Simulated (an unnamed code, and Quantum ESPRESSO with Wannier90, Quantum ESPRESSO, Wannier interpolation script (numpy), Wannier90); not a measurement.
# Do two codes agree on the Hall response of 1T CrSe2 monolayer?

The same cell of 1T CrSe2 monolayer goes through two programs. Which numbers are robust?

Program: unnamed code, and Quantum ESPRESSO with Wannier90. Level of theory: PBE, plane waves, spinors with spin–orbit coupling; Wannier interpolation. Results are calculated unless marked as measured.

### Step 1. The structure

The cell holds 3 atoms: 1 Cr and 2 Se. Cell: a = 3.553 Å, b = 3.553 Å, c = 15.990 Å, α = 90.0°, β = 90.0°, γ = 120.0°. own sheet built from covalent radii, 13 A of vacuum; start for a relaxation. Vacuum lies along c.

 

### Step 2. Coarse relaxation

The built sheet is only a guess, so atoms and in-plane cell are relaxed first, cheaply: no spin–orbit coupling and a coarse mesh. The height of the cell is held.

Input file input.yaml:

```yaml
crystal:
  lattice:
    - [3.55348, 0.0, 0.0]
    - [-1.77674, 3.077404, 0.0]
    - [0.0, 0.0, 15.99]
  atoms:
    - { symbol: Cr, position: [0.0, 0.0, 0.5], spin: 3.0 }
    - { symbol: Se, position: [0.33333333, 0.66666667, 0.59346164] }
    - { symbol: Se, position: [0.66666667, 0.33333333, 0.40653836] }
magnetization:
  spin_polarized: true
kpoints:
  mp_grid: { grid: [6, 6, 1] }
scf:
  occupations: { method: fermi_dirac, width: 0.05 }
  max_iter: 100
  lower_state_search: "off"
hamiltonian:
  xc: pbe
  pseudopotentials: { kind: paw, paw: { folder: soft_1 } }
relax:
  adjacent_minimum: "off"
  f_tol: 0.05
  max_steps: 40
  cell: { fix: [c, alpha, beta] }
```

On the command line:

```console
$ dft run input.yaml --threads 4 --pin off --max-ram 10240MiB --backend cpu --events-out ev --progress --plain --runs-dir out
```

Numbers of over 12 decimals in the logs are rounded to 6 here.

Output:

```text
Engine: dft, aarch64-unknown-linux-gnu
Pseudopotentials: kind: paw
Pseudopotential: Cr, paw, valence charge 14, recommended cutoff 420 eV (normal), soft_1/Cr.paw
Pseudopotential: Se, paw, valence charge 16, recommended cutoff 420 eV (normal), soft_1/Se.paw
Functional definition: PBE
  parameter kappa = 0.804
  parameter beta = 0.066725
[...]
F+E_penalty+E_count = -14317.25503595 eV   max|allowed force component| = 2.004e-3 eV/Å   (the final SCF, on the basis selected at the relaxed cell)
  cell:  # Å, volume = 164.8300 Å³
    - [3.450076, 0, 0]
    - [-1.725038, 2.987853, 0]
    - [0, 0, 15.99]
  atoms:
    - { symbol: Cr, position: [0, 0, 0.500000] }
    - { symbol: Se, position: [0.333333, 0.666667, 0.593419] }
    - { symbol: Se, position: [0.666667, 0.333333, 0.406581] }
[key lines of the parts left out:]
SCF converged after 8 iterations
Magnetization: 2.1199 μB (24.0600 up, 21.9400 down)
Free energy (F): -14317.255036 eV
Fermi energy:    0.095009 eV
P = ⅓ Tr σ = 0.0037 GPa (0.037 kbar)
```

It took 6.6 s on 4 threads of Arm Neoverse V2, shared host; peak memory 0.48 GiB.

Relaxation path:

```
step  energy less that of the first step (eV)  largest force component (eV/Å)  pressure (GPa)  volume (Å³)
   1                                   0.0000                          0.3905           -1.55       174.86
   2                                  -0.0586                          0.0355           -0.09       166.45
   3                                  -0.0596                          0.0477           -0.02       164.00
  4*                                  -0.0588                          0.0472           -0.01       164.00
   5                                  -0.0593                          0.0020            0.00       164.83
  6*                                  -0.0594                          0.0020            0.00       164.83
```

Relaxation steps marked * repeat the geometry before them on a plane-wave basis chosen anew for their cell, so energy and pressure can jump there.

Forces are held to the 12 operations that the run works with; a distortion that breaks them can't arise in this run.

```
cell as run  before  after  change
      a (Å)   3.553  3.450  -2.9 %
      b (Å)   3.553  3.450  -2.9 %
```

Final coordinates:

```
Cr Se
1.0
     3.45008    0.00000    0.00000
    -1.72504    2.98785    0.00000
     0.00000    0.00000   15.99000
Cr Se
1 2
Direct
  0.00000 0.00000 0.50000
  0.33333 0.66667 0.59342
  0.66667 0.33333 0.40658
```

### Step 3. Relaxation

A finer mesh and a tighter force limit finish the relaxation; a new start also renews the basis for the changed cell.

input.yaml, the sections that differ from step 2:

```yaml
crystal:
  lattice:
    - [3.4500758314, 0.0, 0.0]
    - [-1.7250379157, 2.9878533149, 0.0]
    - [0.0, 0.0, 15.99]
  atoms:
    - { symbol: Cr, position: [0.0, 0.0, 0.5], spin: 3.0 }
    - { symbol: Se, position: [0.3333333333, 0.6666666667, 0.5934189645] }
    - { symbol: Se, position: [0.6666666667, 0.3333333333, 0.4065810355] }
kpoints:
  mp_grid: { grid: [8, 8, 1] }
relax:
  adjacent_minimum: "off"
  f_tol: 0.01
  max_steps: 60
  cell: { fix: [c, alpha, beta] }
# magnetization, scf, hamiltonian: as in step 2
```

Output:

```text
[...]
Crystal: 3 atoms, lattice volume = 164.830 Å³
Basis set: ecut = 420 eV, 3209 PW (Γ), exchange–correlation on 48×48×216 points (8 copies of the dense FFT grid, shifted against one another)
Bands: 30, of which v1, the nominal top of the filled ones, is band 23 counted from 1 (22 counted from 0)
Symmetry: 12 space group operations
[...]
P = ⅓ Tr σ = 0.0073 GPa (0.073 kbar)
--- Relaxed structure (2 steps of the walk, 2 accepted, 1 SCFs on fresh bases) ---
[...]
cell:  # Å, volume = 165.1720 Å³
    - [3.453653, 0, 0]
    - [-1.726827, 2.990951, 0]
    - [0, 0, 15.99]
  atoms:
    - { symbol: Cr, position: [0, 0, 0.500000] }
    - { symbol: Se, position: [0.333333, 0.666667, 0.593343] }
    - { symbol: Se, position: [0.666667, 0.333333, 0.406657] }
[key lines of the parts left out:]
SCF converged after 8 iterations
Magnetization: 2.2244 μB (24.1122 up, 21.8878 down)
Free energy (F): -14317.257675 eV
Fermi energy:    0.073046 eV
```

Elapsed: 4 s, on 4 threads; peak memory 0.5 GiB; 14 s of CPU time.

Relaxation path:

```
step  energy less that of the first step (eV)  largest force component (eV/Å)  pressure (GPa)  volume (Å³)
   1                                   0.0000                          0.0070            0.05       164.83
   2                                   0.0000                          0.0026            0.01       165.17
  3*                                  -0.0001                          0.0026            0.01       165.17
```

Relaxation steps marked * repeat the geometry before them on a plane-wave basis chosen anew for their cell, so energy and pressure can jump there.

The run keeps the 12 symmetry operations that it works with, so distortions that break them were not tested.

```csv
cell as run,before,after,change
a (Å),3.450,3.454,+0.1 %
b (Å),3.450,3.454,+0.1 %
```

Final coordinates:

```xyz
3
Lattice="3.4537 0.0000 0.0000 -1.7268 2.9910 0.0000 0.0000 0.0000 15.9900" Properties=species:S:1:pos:R:3
Cr    0.0000    0.0000    7.9950
Se    0.0000    1.9940    9.4876
Se    1.7268    0.9970    6.5024
```

The net moment goes from 2.12 to 2.22 μB between the two meshes, so the state isn't converged in the mesh.

The relaxations use PAW potentials, the runs below norm-conserving ones.

### Step 4. SCF on spinors, the unnamed code

Anomalous and spin Hall currents need spin–orbit coupling here, so the states are spinors from the start. The run fixes the density and the energy scale for the windows of the Wannier step. With the coupling on, the direction of the moments lowers the symmetry and decides which components may be finite. A path through the zone is solved too, as a test for the model.

Starting order: parallel moments, majority spin along (0.00, 0.00, 1.00).

Input file input.yaml:

```yaml
crystal:
  lattice:
    - [3.4536530426, 0.0, 0.0]
    - [-1.7268265213, 2.9909512708, 0.0]
    - [0.0, 0.0, 15.99]
  atoms:
    - { symbol: Cr, position: [0.0, 0.0, 0.5], spin: 3.0, spin_axis: [0.0, 0.0, 1.0] }
    - { symbol: Se, position: [0.3333333333, 0.6666666667, 0.5933427602] }
    - { symbol: Se, position: [0.6666666667, 0.3333333333, 0.4066572398] }
kpoints:
  mp_grid: { grid: [7, 7, 1] }
  band_path:
    path:
      - [0.0, 0.0, 0.0]
      - [0.5, 0.0, 0.0]
      - [0.3333333333, 0.3333333333, 0.0]
      - [0.0, 0.0, 0.0]
    npoints: 15
scf:
  occupations: { method: fermi_dirac, width: 0.05 }
  n_extra_bands: 12
  max_iter: 120
  lower_state_search: "off"
hamiltonian:
  xc: pbe
  pseudopotentials: { kind: nc_fr }
magnetization:
  noncollinear: true
  spin_orbit: true
basis:
  ecutwfc: 1020.0
  xc_grid: 4
output:
  write_bands: true
  eigenvalues: true
checkpoint:
  write: ck
```

Output:

```text
Warning: basis.ecutwfc = 1020 eV is below the records' recommended 1278.935154 eV, and the density's cutoff is lower with it unless basis.ecutrho_ratio is high enough to keep the records' density cutoff: compare with a run at a higher cutoff
[...]
Crystal: 3 atoms, lattice volume = 165.172 Å³
[...]
k-point 0: bands = [... 42 lower, -0.3823, 0.9319, 1.1424, 1.2589, 1.4701, 1.8268, 1.8279, 2.1612, ... 8 higher]
  k-point 1: bands = [... 42 lower, -0.4220, -0.3103, 0.4052, 0.6977, 1.2230, 1.8591, 2.3504, 2.4272, ... 8 higher]
  k-point 2: bands = [... 42 lower, -0.6716, -0.6497, -0.3012, 0.3394, 0.7029, 1.5556, 2.1317, 2.7394, ... 8 higher]
  k-point 7: bands = [... 42 lower, -1.7167, -1.4248, -0.3306, -0.0177, 0.2329, 1.9392, 2.4428, 2.6022, ... 8 higher]
[key lines of the parts left out:]
SCF converged after 15 iterations
Magnetization: |M| = 2.2663 μB,  M = (-0.0000, +0.0000, +2.2663) μB
Free energy (F): -9019.785743 eV
Fermi energy:    0.353121 eV
```

Run time: 2.3 min. Hardware: 4 threads; peak memory 2.9 GiB; 9 min of CPU time.

Read from the output:

- Fermi energy: 0.3531 eV
- magnetization: 2.266 μB

The run ends ferromagnetic, in the typed pattern.

The cutoff lies under the one recommended for these potentials, to save time; total energies need not be converged at it.

### Step 5. Topological invariants

The run restarts from the converged density, follows the filled states over planes of the zone, and reads parities where the symmetry of the state allows it.

input.yaml, the sections that differ from step 4:

```yaml
kpoints:
  mp_grid: { grid: [7, 7, 1] }
checkpoint:
  read: ck
output:
  topological_invariants: true
# crystal, scf, hamiltonian, magnetization, basis: as in step 4
```

Output:

```text
[...]
Crystal: 3 atoms, lattice volume = 165.172 Å³
Basis set: ecut = 1020 eV, 12149 PW (Γ), exchange–correlation on 144×144×720 points (64 copies of the dense FFT grid, shifted against one another)
Bands: 58, of which v1, the nominal top of the filled ones, is band 46 counted from 1 (45 counted from 0)
[...]
smallest direct gap kept (no minimum is searched for): 0.0480 eV, known to 4.3e-3 eV, at k = (0.3839, 0.6161, 0.0000) in reciprocal vectors
  plane       C
  k3 = 0      –   in a cell that reaches it, or an image of one, bands 46 and 47 are not found separated: smallest gap kept 0.0480 eV, known to 4.3e-3 eV, at k = (0.3839, 0.6161, 0.0000) in reciprocal vectors
[key lines of the parts left out:]
Converged-ψ floor refinement (derivative, response, wavefunction or occupation consumer): ⟨swp⟩=8.4  Hψ=1447  notcnv=0
SCF converged after 3 iterations
Magnetization: |M| = 2.2663 μB,  M = (-0.0000, +0.0000, +2.2663) μB
Free energy (F): -9019.785743 eV
Fermi energy:    0.353188 eV
```

The job ended after 1.7 min (4 threads; peak memory 2.8 GiB; 6.5 min of CPU time).

Planes of the zone:

```
normal   place                         result
    b3  centre  bands touch or are unresolved
```

The lowest 46 bands and the next ones touch, or come too close for this mesh to tell, so no index of the whole zone is read.

### Step 6. Overlaps and projections

The dense sums are done on a tight-binding model made from this coarse mesh. The frozen window covers the Fermi energy, where the model has to be best; the outer window reaches high to give the trial orbitals states to project on.

Trial orbitals: Cr 4s, Cr 3d, Se 4s and Se 4p (28 spinor functions). The windows are counted from the Fermi energy of the run before: outer to 12.0 eV above it, frozen to 3.0 eV.

Edit input.yaml of step 5 so:

```diff
@@ -27,3 +27,12 @@
   read: ck
+  post_process_only: true
 output:
-  topological_invariants: true
+  wannier:
+    kmesh: [5, 5, 1]
+    projections:
+      - { species: Cr, l: s, shell: 4 }
+      - { species: Cr, l: d, shell: 3 }
+      - { species: Se, l: s, shell: 4 }
+      - { species: Se, l: p, shell: 4 }
+    seedname: w
+    disentanglement: { window: [-13.67, 12.39], frozen_window: [-13.67, 3.35] }
```

Output:

```text
[...]
Crystal: 3 atoms, lattice volume = 165.172 Å³
Basis set: ecut = 1020 eV, 12149 PW (Γ), exchange–correlation on 144×144×720 points (64 copies of the dense FFT grid, shifted against one another)
Bands: 58, of which v1, the nominal top of the filled ones, is band 46 counted from 1 (45 counted from 0)
Symmetry: 6 space group operations + 6 with time reversal
[...]
--- Band table (eV; the first three rows and the last of 8) ---
  k-point 0: bands = [... 42 lower, -0.3823, 0.9319, 1.1424, 1.2589, 1.4701, 1.8268, 1.8279, 2.1612, ... 8 higher]
  k-point 1: bands = [... 42 lower, -0.4220, -0.3103, 0.4052, 0.6977, 1.2230, 1.8591, 2.3504, 2.4272, ... 8 higher]
  k-point 2: bands = [... 42 lower, -0.6716, -0.6497, -0.3012, 0.3394, 0.7029, 1.5556, 2.1317, 2.7394, ... 8 higher]
  k-point 7: bands = [... 42 lower, -1.7167, -1.4248, -0.3306, -0.0177, 0.2329, 1.9392, 2.4428, 2.6022, ... 8 higher]
[key lines of the parts left out:]
Magnetization: |M| = 2.2663 μB,  M = (+0.0000, -0.0000, +2.2663) μB
Free energy (F): -9019.785743 eV
Fermi energy:    0.353121 eV
```

Elapsed: 75 s, on 4 threads; peak memory 2.3 GiB; 4.9 min of CPU time.

The run warns that some states missed the solver's threshold; the test on the path below shows whether that reached the model.

The run wrote the overlaps, projections and energies for the next step.

(Part 1 of 3 ends here.)

[Logs and program files are shortened in this print: banners, set-up blocks, solver, clock and traceback lines can be left out without a mark of their own.]

[Logs are printed without paths, hosts, clocks, repeated set-up lines and the standing remarks that a program may print on its own settings, such as how far it seeks lower states.]

[Hosts, paths, dates, database ids (printed as entryN), source tags and the programs' standing remarks are cut or masked in the printed files.]

[Where a cell is said to come from a database of computed structures, the database is the Materials Project.]

[Lattice constants of own cells that a recipe calls measured were typed without a cited source.]

[This study's Quantum ESPRESSO runs used version 7.5.]
